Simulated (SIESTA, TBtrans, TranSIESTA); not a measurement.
# In chain with an S atom on top of one atom: electron transport

How does In chain with an S atom on top of one atom carry current as the voltage rises? The current runs along the third cell vector; the first and last atoms are layers of the leads.

Main program and level: SIESTA 5.4.2, TranSIESTA 5.4.2 and TBtrans 5.4.2; PBE, numerical atomic orbitals (DZP), PseudoDojo norm-conserving files converted to PSML; Green functions with half-infinite leads, in the first sound run; inputs show where later runs differ.

## (1) Set-up

The cell holds 12 atoms: 11 In and 1 S. Cell: a = 9.000 Å, b = 9.000 Å, c = 32.450 Å, α = 90.0°, β = 90.0°, γ = 90.0°. Regions: left electrode layer, 3 atoms (3 In); scattering region, 6 atoms (5 In and 1 S); right electrode layer, 3 atoms (3 In). Vacuum lies along a and b. The structure's axis is c.

Coordinates:

```xyz
12
Lattice="9.0000 0.0000 0.0000 0.0000 9.0000 0.0000 0.0000 0.0000 32.4500" Properties=species:S:1:pos:R:3
In    4.5000    4.5000    1.4750
In    4.5000    4.5000    4.4250
In    4.5000    4.5000    7.3750
In    4.5000    4.5000   10.3250
In    4.5000    4.5000   13.2750
In    4.5000    4.5000   16.2250
S     6.8030    4.5000   16.2250
In    4.5000    4.5000   19.1750
In    4.5000    4.5000   22.1250
In    4.5000    4.5000   25.0750
In    4.5000    4.5000   28.0250
In    4.5000    4.5000   30.9750
```

## (2) Bulk run of the lead

First the electrode alone: a periodic run of one principal layer, saved for the self-energies. Its Fermi level is the reference for all that follows.

ELEC.fdf reads:

```
SystemLabel ELEC
NumberOfAtoms 3
NumberOfSpecies 2
%block ChemicalSpeciesLabel
  1 49 In
  2 16 S
%endblock ChemicalSpeciesLabel
LatticeConstant 1.0 Ang
%block LatticeVectors
  9.000000 0.000000 0.000000
  0.000000 9.000000 0.000000
  0.000000 0.000000 8.850000
%endblock LatticeVectors
AtomicCoordinatesFormat Ang
%block AtomicCoordinatesAndAtomicSpecies
  4.500000 4.500000 1.475000 1
  4.500000 4.500000 4.425000 1
  4.500000 4.500000 7.375000 1
%endblock AtomicCoordinatesAndAtomicSpecies
XC.Functional GGA
XC.Authors PBE
PAO.BasisSize DZP
PAO.EnergyShift 0.01 Ry
PAO.SplitNorm 0.15
Mesh.Cutoff 250 Ry
ElectronicTemperature 300 K
Spin non-polarized
MaxSCFIterations 200
SCF.MustConverge true
SCF.DM.Tolerance 0.0001
SCF.H.Tolerance 0.001 eV
SCF.Mixer.Method Pulay
SCF.Mixer.Weight 0.1
SCF.Mixer.History 10
WriteMullikenPop 1
%block kgrid.MonkhorstPack
  1 0 0 0.0
  0 1 0 0.0
  0 0 34 0.0
%endblock kgrid.MonkhorstPack
Diag.ParallelOverK true
TS.HS.Save true
TS.DE.Save true
```

Launch:

```sh
> OMP_NUM_THREADS=1 mpirun -n 4 siesta ELEC.fdf > main.lead.out
```

The program printed:

```text
[set-up: chosen lines alone; mixer, timer, moment and ruler lines and repeats of a warning are left out throughout]
                           *  WELCOME TO SIESTA  *
reinit: Reading from file ELEC.fdf
reinit: System Label: ELEC
Semicore shell(s) with 10 electrons included in the valence for In
%block PAO.Basis                 # Define Basis set
# WARNING: This information might be incomplete!
In                    4                    # Species label, number of l-shells
 n=5   0   2                         # n, l, Nzeta
   6.130      4.466
   1.000      1.000
 n=5   1   2                         # n, l, Nzeta
   8.345      6.217
   1.000      1.000
 n=4   2   1                         # n, l, Nzeta
   3.597
   1.000
 n=5   2   1                         # n, l, Nzeta
   8.345
   1.000
S                     2                    # Species label, number of l-shells
 n=3   0   2                         # n, l, Nzeta
   4.449      3.085
   1.000      1.000
 n=3   1   2 P   1                   # n, l, Nzeta, Polarization, NzetaPol
   5.501      3.851
   1.000      1.000
%endblock PAO.Basis
siesta: System type = chain
initatomlists: Number of atoms, orbitals, and projectors:      3    54    54
redata: Spin configuration                          = none
redata: Mesh Cutoff                                 =   250.0000 Ry
redata: Max. number of SCF Iter                     =      200
Total number of electrons:    39.000000
siesta: k-grid: Number of k-points = 18
Attempting to read DM from file... Failed...
InitMesh: MESH = 90 x 90 x 90 = 729000
InitMesh: Mesh cutoff (required, used) =   250.000   276.377 Ry
[...]
iscf     Eharris(eV)        E_KS(eV)     FreeEng(eV)     dDmax    Ef(eV) dHmax(eV)
   scf:    1    -5420.057316    -5417.479742    -5417.495889  1.005322 -2.890568  2.752802
   scf:    2    -5417.592046    -5417.536656    -5417.553728  0.013299 -2.950354  2.347278
   scf:    3    -5417.794392    -5417.682899    -5417.699506  0.066799 -3.266799  0.216751
   scf:    4    -5417.681399    -5417.682838    -5417.699871  0.013724 -3.313941  0.290485
   scf:    5    -5417.687239    -5417.685284    -5417.701737  0.008960 -3.247076  0.004113
   scf:    6    -5417.685169    -5417.685230    -5417.701706  0.001023 -3.253702  0.038081
   scf:    7    -5417.685343    -5417.685291    -5417.701737  0.001127 -3.246104  0.000205
   scf:    8    -5417.685290    -5417.685290    -5417.701737  0.000012 -3.246141  0.000552
SCF Convergence by DM+H criterion
max |DM_out - DM_in|         :     0.0000121455
max |H_out - H_in|      (eV) :     0.0005522014
SCF cycle converged after 8 iterations
[...]
siesta: E_KS(eV) =            -5417.6853
[...]
Max    0.000000    constrained
[...]
siesta: Final energy (eV):
siesta:  Band Struct. =    -589.608682
siesta:       Kinetic =    3422.247604
siesta:       Hartree =    3425.151926
siesta:         Edftu =       0.000000
siesta:       Eso     =       0.000000
siesta:    Ext. field =       0.000000
siesta:         Exch. =   -1536.921609
siesta:         Corr. =     -95.697169
siesta:     Bulk bias =       0.000000
siesta:   Exch.-corr. =   -1632.618778
siesta:  Ion-electron =   -9922.664738
siesta:       Ion-ion =    -709.801305
siesta:       Ekinion =       0.000000
siesta: D3 dispersion =       0.000000
siesta:         Total =   -5417.685290
siesta:         Fermi =      -3.246141
[...]
WARNING: BASIS_ENTHALPY and BASIS_HARRIS_ENTHALPY files are deprecated. They will be removed in future releases.
[...]
Mulliken Atomic Populations:
Atom #   charge [q] valence [e]  Species
     1     0.000000   13.000000  In
     2    -0.000000   13.000000  In
     3    -0.000000   13.000000  In
--------------------
 Total    -0.000000
[...]
Job completed
Job completed
```

Run time: 3.6 s. Hardware: 4 MPI ranks of Arm Neoverse V2, shared host; peak memory 0.77 GiB.

Numbers from this step:

```
free energy                                    : -5417.7017 eV
Fermi energy                                   : -3.246 eV
orbitals                                       : 54
largest coupling past the next principal layer : 0 eV
```

SIESTA lists orbital radii in bohr. The longest on the lead's atoms, 8.35 bohr, is 4.42 Å, so two such orbitals overlap up to 8.83 Å; the nearest atoms of layers two apart are 11.80 Å apart. The projectors of the pseudopotentials let the Hamiltonian reach a little farther than the overlap.

A principal layer may touch only the next one. The stored Hamiltonian has no element past the next layer.

## (3) Self-consistent junction, 0 V

This step: PBE, numerical atomic orbitals (DZP), PseudoDojo norm-conserving files converted to PSML; open system by non-equilibrium Green functions (TranSIESTA 5.4.2).

Now the junction itself. A periodic cycle gives a start, then the density is found from Green functions with open boundaries, summed on a complex contour that starts below the deepest valence shell.

DEV.fdf reads:

```
SystemLabel DEV
NumberOfAtoms 12
NumberOfSpecies 2
%block ChemicalSpeciesLabel
  1 49 In
  2 16 S
%endblock ChemicalSpeciesLabel
LatticeConstant 1.0 Ang
%block LatticeVectors
  9.000000 0.000000 0.000000
  0.000000 9.000000 0.000000
  0.000000 0.000000 32.450000
%endblock LatticeVectors
AtomicCoordinatesFormat Ang
%block AtomicCoordinatesAndAtomicSpecies
  4.500000 4.500000 1.475000 1
  4.500000 4.500000 4.425000 1
  4.500000 4.500000 7.375000 1
  4.500000 4.500000 10.325000 1
  4.500000 4.500000 13.275000 1
  4.500000 4.500000 16.225000 1
  6.803000 4.500000 16.225000 2
  4.500000 4.500000 19.175000 1
  4.500000 4.500000 22.125000 1
  4.500000 4.500000 25.075000 1
  4.500000 4.500000 28.025000 1
  4.500000 4.500000 30.975000 1
%endblock AtomicCoordinatesAndAtomicSpecies
XC.Functional GGA
XC.Authors PBE
PAO.BasisSize DZP
PAO.EnergyShift 0.01 Ry
PAO.SplitNorm 0.15
Mesh.Cutoff 250 Ry
ElectronicTemperature 300 K
Spin non-polarized
MaxSCFIterations 200
SCF.MustConverge true
SCF.DM.Tolerance 0.002
SCF.H.Tolerance 0.03 eV
TS.SCF.DM.Tolerance 0.0001
TS.SCF.H.Tolerance 2.205e-04 Ry
SCF.Mixer.Method Pulay
SCF.Mixer.Weight 0.1
SCF.Mixer.History 10
WriteMullikenPop 1
%block kgrid.MonkhorstPack
  1 0 0 0.0
  0 1 0 0.0
  0 0 5 0.0
%endblock kgrid.MonkhorstPack
%block TS.Elecs
  Left
  Right
%endblock TS.Elecs
%block TS.Elec.Left
  HS ELEC.TSHS
  DM-init bulk
  chemical-potential Left
  semi-inf-direction -A3
  electrode-position 1
  bulk true
  Eta 0.0001 eV
  Out-of-core true
  tbt.Out-of-core false
%endblock TS.Elec.Left
%block TS.Elec.Right
  HS ELEC.TSHS
  DM-init bulk
  chemical-potential Right
  semi-inf-direction +A3
  electrode-position end -1
  bulk true
  Eta 0.0001 eV
  Out-of-core true
  tbt.Out-of-core false
%endblock TS.Elec.Right
%block TS.ChemPots
  Left
  Right
%endblock TS.ChemPots
%block TS.ChemPot.Left
  mu V/2
  contour.eq
    begin
      C-Left
      T-Left
    end
%endblock TS.ChemPot.Left
%block TS.Contour.C-Left
  part circle
  from -40.0 eV + V/2 to -10 kT + V/2
  points 25
  method g-legendre
%endblock TS.Contour.C-Left
%block TS.Contour.T-Left
  part tail
  from prev to inf
  points 10
  method g-fermi
%endblock TS.Contour.T-Left
%block TS.ChemPot.Right
  mu -V/2
  contour.eq
    begin
      C-Right
      T-Right
    end
%endblock TS.ChemPot.Right
%block TS.Contour.C-Right
  part circle
  from -40.0 eV - V/2 to -10 kT - V/2
  points 25
  method g-legendre
%endblock TS.Contour.C-Right
%block TS.Contour.T-Right
  part tail
  from prev to inf
  points 10
  method g-fermi
%endblock TS.Contour.T-Right
TS.Elecs.Neglect.Principal true
TS.Contours.Eq.Pole 2.5 eV
%block TS.Contours.nEq
  neq
%endblock TS.Contours.nEq
%block TS.Contour.nEq.neq
  part line
  from -|V|/2 - 5 kT to |V|/2 + 5 kT
  delta 0.02 eV
  method mid-rule
%endblock TS.Contour.nEq.neq
SaveElectrostaticPotential true
DM.UseSaveDM true
SolutionMethod transiesta
TS.Voltage 0 eV
TS.SCF.dQ.Converge false
TS.Contours.nEq.Eta 0.005 eV
```

Launch:

```sh
> OMP_NUM_THREADS=1 mpirun -n 4 siesta DEV.fdf > main.scf0.out
```

The program printed:

```text
[set-up: chosen lines alone; mixer, timer, moment and ruler lines and repeats of a warning are left out throughout]
                           *  WELCOME TO SIESTA  *
reinit: Reading from file DEV.fdf
reinit: System Label: DEV
Semicore shell(s) with 10 electrons included in the valence for In
# WARNING: This information might be incomplete!
siesta: System type = slab
initatomlists: Number of atoms, orbitals, and projectors:     12   211   216
redata: Spin configuration                          = none
redata: Mesh Cutoff                                 =   250.0000 Ry
redata: Max. number of SCF Iter                     =      200
Total number of electrons:   149.000000
siesta: k-grid: Number of k-points = 3
ts: Voltage                                         =    0.0000 Volts
ts: Electronic temperature                          =  300.000000 K
ts: Solution method                                 =    BTD
ts:           >> Electrodes <<
ts: >> Left
ts:   Semi-infinite direction for electrode         = negative wrt. E3
ts:   Chemical shift                                =    0.000000 eV
ts:   Electronic temperature                        =  300.000000 K
ts:   Bulk H, S in electrode region                 =    T
ts: >> Right
ts:   Semi-infinite direction for electrode         = positive wrt. E3
ts:   Chemical shift                                =    0.000000 eV
ts:   Electronic temperature                        =  300.000000 K
ts:   Bulk H, S in electrode region                 =    T
ts:            >> Residual contour <<
ts:    Number of poles                              =   16
ts:          >> Equilibrium contour <<
 Left principal cell is perfect!
 Right principal cell is perfect!
Attempting to read DM, EDM from TSDE file... Failed...
Attempting to read DM from file... Failed...
transiesta: Initialization run using siesta
InitMesh: MESH = 90 x 90 x 320 = 2592000
InitMesh: Mesh cutoff (required, used) =   250.000   268.765 Ry
[...]
iscf     Eharris(eV)        E_KS(eV)     FreeEng(eV)     dDmax    Ef(eV) dHmax(eV)
   scf:    1   -20161.113887   -20160.095992   -20160.179084  1.049089 -2.905651 11.757316
   scf:    2   -20164.451600   -20162.553983   -20162.641470  0.094505 -2.977475  6.885821
   scf:    3   -20165.233030   -20164.652899   -20164.735468  0.180544 -3.057327  2.173674
   scf:    4   -20161.928830   -20163.989564   -20164.068681  0.108900 -3.063239  6.559000
   scf:    5   -20164.020756   -20164.005194   -20164.084337  0.000527 -3.063939  6.508992
   scf:    6   -20164.645048   -20164.908939   -20164.991573  0.110172 -3.239979  1.764311
   scf:    7   -20162.945050   -20164.476011   -20164.556530  0.246396 -3.336401  4.650027
   scf:    8   -20165.118254   -20164.833234   -20164.915050  0.061163 -3.338559  2.941339
   scf:    9   -20164.875409   -20165.044854   -20165.129157  0.122805 -3.338586  0.956312
   scf:   10   -20165.012069   -20165.030499   -20165.114468  0.007748 -3.336488  1.317566
   scf:   11   -20165.011946   -20165.022299   -20165.105986  0.003967 -3.334788  1.527073
   scf:   12   -20165.097333   -20165.068939   -20165.152072  0.026014 -3.332037  0.560593
   scf:   13   -20165.079593   -20165.075731   -20165.159291  0.008710 -3.324468  0.206603
   scf:   14   -20165.077951   -20165.077103   -20165.160501  0.004557 -3.326787  0.116335
   scf:   15   -20165.077312   -20165.077219   -20165.160649  0.000813 -3.326310  0.083907
   scf:   16   -20165.077366   -20165.077347   -20165.160821  0.002060 -3.326003  0.014961
   scf:   17   -20165.077196   -20165.077294   -20165.160803  0.001544 -3.325777  0.034616
   scf:   18   -20165.077324   -20165.077320   -20165.160828  0.000835 -3.325823  0.001818
SCF Convergence by DM+H criterion
max |DM_out - DM_in|         :     0.0008349480
max |H_out - H_in|      (eV) :     0.0018178288
SCF cycle converged after 18 iterations
[...]
*  WELCOME TO TRANSIESTA  *
[...]
transiesta: Initializing bulk DM in electrodes.
[...]
transiesta: Charge distribution, target =    149.00000
Total charge                  [Q]  :    148.98598
Device                        [D]  :     70.14966
Left                          [E1] :    38.15979
Left                 / device [C1] :     0.83827
Right                         [E2] :    38.15979
Right                / device [C2] :     0.83827
Other                         [O]  :      0.84021
Excess charge                [dQ]  : -1.40213E-02
ts-q:         D        E1        C1        E2        C2         dQ
ts-q:    70.114    38.160     0.822    38.160     0.822 -0.816E-01
[...]
iscf     Eharris(eV)        E_KS(eV)     FreeEng(eV)     dDmax    Ef(eV) dHmax(eV)
ts-scf:    1   -24586.272785   -24586.937603   -24586.937603  0.043435 -3.325823  0.404456
ts-q:    70.405    38.160     0.869    38.160     0.869  0.303E+00
ts-scf:    2   -24589.981762   -24588.621327   -24588.621327  0.033879 -3.325823  1.379594
ts-q:    70.119    38.160     0.834    38.160     0.834 -0.536E-01
ts-scf:    3   -24585.697688   -24587.225448   -24587.225448  0.034583 -3.325823  0.284921
ts-q:    70.140    38.160     0.841    38.160     0.841 -0.185E-01
ts-scf:    4   -24587.674201   -24587.449837   -24587.449837  0.008938 -3.325823  0.123521
ts-q:    70.157    38.160     0.845    38.160     0.845  0.630E-02
ts-scf:    5   -24587.721058   -24587.585805   -24587.585805  0.004361 -3.325823  0.023324
ts-q:    70.157    38.160     0.845    38.160     0.846  0.802E-02
ts-scf:    6   -24587.620941   -24587.603403   -24587.603403  0.002744 -3.325823  0.026165
ts-q:    70.157    38.160     0.846    38.160     0.845  0.809E-02
ts-scf:    7   -24587.605538   -24587.604490   -24587.604490  0.000536 -3.325823  0.023165
ts-q:    70.157    38.160     0.846    38.160     0.846  0.832E-02
ts-scf:    8   -24587.613600   -24587.609056   -24587.609056  0.003332 -3.325823  0.012904
ts-q:    70.162    38.160     0.846    38.160     0.846  0.147E-01
ts-scf:    9   -24587.652205   -24587.630730   -24587.630730  0.001864 -3.325823  0.021493
ts-q:    70.156    38.160     0.846    38.160     0.846  0.702E-02
ts-scf:   10   -24587.568777   -24587.599732   -24587.599732  0.000794 -3.325823  0.012919
ts-q:    70.158    38.160     0.846    38.160     0.846  0.964E-02
ts-scf:   11   -24587.620908   -24587.610344   -24587.610344  0.000519 -3.325823  0.001659
ts-q:    70.158    38.160     0.846    38.160     0.846  0.102E-01
ts-scf:   12   -24587.613534   -24587.611944   -24587.611944  0.000066 -3.325823  0.001161
SCF Convergence by DM+H criterion
max |DM_out - DM_in|         :     0.0000656165
max |H_out - H_in|      (eV) :     0.0011609672
     Q(TS) - Q(dev)          :     0.0101797701
SCF cycle converged after 12 iterations
[...]
siesta: E_KS(eV) =           -20165.0419
[...]
Max    0.872836    constrained
[...]
Max    0.872836    constrained
[...]
transiesta: Charge distribution, target =    149.00000
Total charge                  [Q]  :    149.01018
Device                        [D]  :     70.15838
Left                          [E1] :    38.15979
Left                 / device [C1] :     0.84601
Right                         [E2] :    38.15979
Right                / device [C2] :     0.84601
Other                         [O]  :      0.84021
Excess charge                [dQ]  :  1.01798E-02
[...]
siesta: Final energy (eV):
siesta:  Band Struct. =   -2227.295678
siesta:       Kinetic =   12654.052354
siesta:       Hartree =   12934.425559
siesta:         Edftu =       0.000000
siesta:       Eso     =       0.000000
siesta:    Ext. field =       0.000000
siesta:         Exch. =   -5714.469790
siesta:         Corr. =    -358.616963
siesta:     Bulk bias =       0.000000
siesta:   Exch.-corr. =   -6073.086753
siesta:  Ion-electron =  -37222.283509
siesta:       Ion-ion =   -2458.149568
siesta:       Ekinion =       0.000000
siesta: D3 dispersion =       0.000000
siesta:         Total =  -20165.041917
ts:         E-dN  =       0.000000
ts:     Band Stru =   -1049.316948
ts:       Kinetic =    5812.195407
ts:      Ion-elec =  -34802.996589
ts:         Total =  -24587.611944
siesta:         Fermi =      -3.325823
siesta: Atomic forces (eV/Ang):
siesta:      1   -0.000059    0.000000   -0.002808
siesta:      2   -0.001812   -0.000000    0.000074
siesta:      3    0.046353    0.000000   -0.027230
siesta:      4   -0.047448    0.000000   -0.400613
siesta:      5    0.159518   -0.000000    0.458954
siesta:      6   -0.872836    0.000000    0.000000
siesta:      7    0.559254   -0.000000   -0.000000
siesta:      8    0.159518    0.000000   -0.458955
siesta:      9   -0.047447    0.000000    0.400613
siesta:     10    0.046353   -0.000000    0.027230
siesta:     11   -0.001812    0.000000   -0.000073
siesta:     12   -0.000059    0.000000    0.002808
siesta: ----------------------------------------
siesta:    Tot   -0.000476    0.000000    0.000001
[...]
WARNING: BASIS_ENTHALPY and BASIS_HARRIS_ENTHALPY files are deprecated. They will be removed in future releases.
[...]
Mulliken Atomic Populations:
Atom #   charge [q] valence [e]  Species
     1     0.000000   13.000000  In
     2    -0.000132   13.000132  In
     3    -0.002765   13.002765  In
     4     0.008413   12.991587  In
     5     0.158765   12.841235  In
     6    -0.190891   13.190891  In
     7    -0.147850    6.147850  S
     8     0.158765   12.841235  In
     9     0.008413   12.991587  In
    10    -0.002765   13.002765  In
    11    -0.000132   13.000132  In
    12    -0.000000   13.000000  In
--------------------
 Total    -0.010180
[...]
dhscf: Vacuum level (max, mean) =    0.936322    0.086543 eV
[...]
Job completed
Job completed
```

Run time: 27 s. Hardware: 4 MPI ranks; peak memory 1.1 GiB.

This step gave:

| Quantity | Value |
| --- | --- |
| orbitals | 211 |
| excess charge of the open region | 0.0102 e |

The open region is not held to a fixed charge; it ends 0.010 electron over neutrality, which is small.

(Continued in part 2 of 5.)

[Logs are printed without paths, hosts, clocks, repeated set-up lines and the standing remarks that a program may print on its own settings, such as how far it seeks lower states.]

[Hosts, paths, dates, database ids (printed as entryN), source tags and the programs' standing remarks are cut or masked in the printed files.]

[The hand estimate by Mott's formula is printed only where it lies within 25 % of the full integral.]
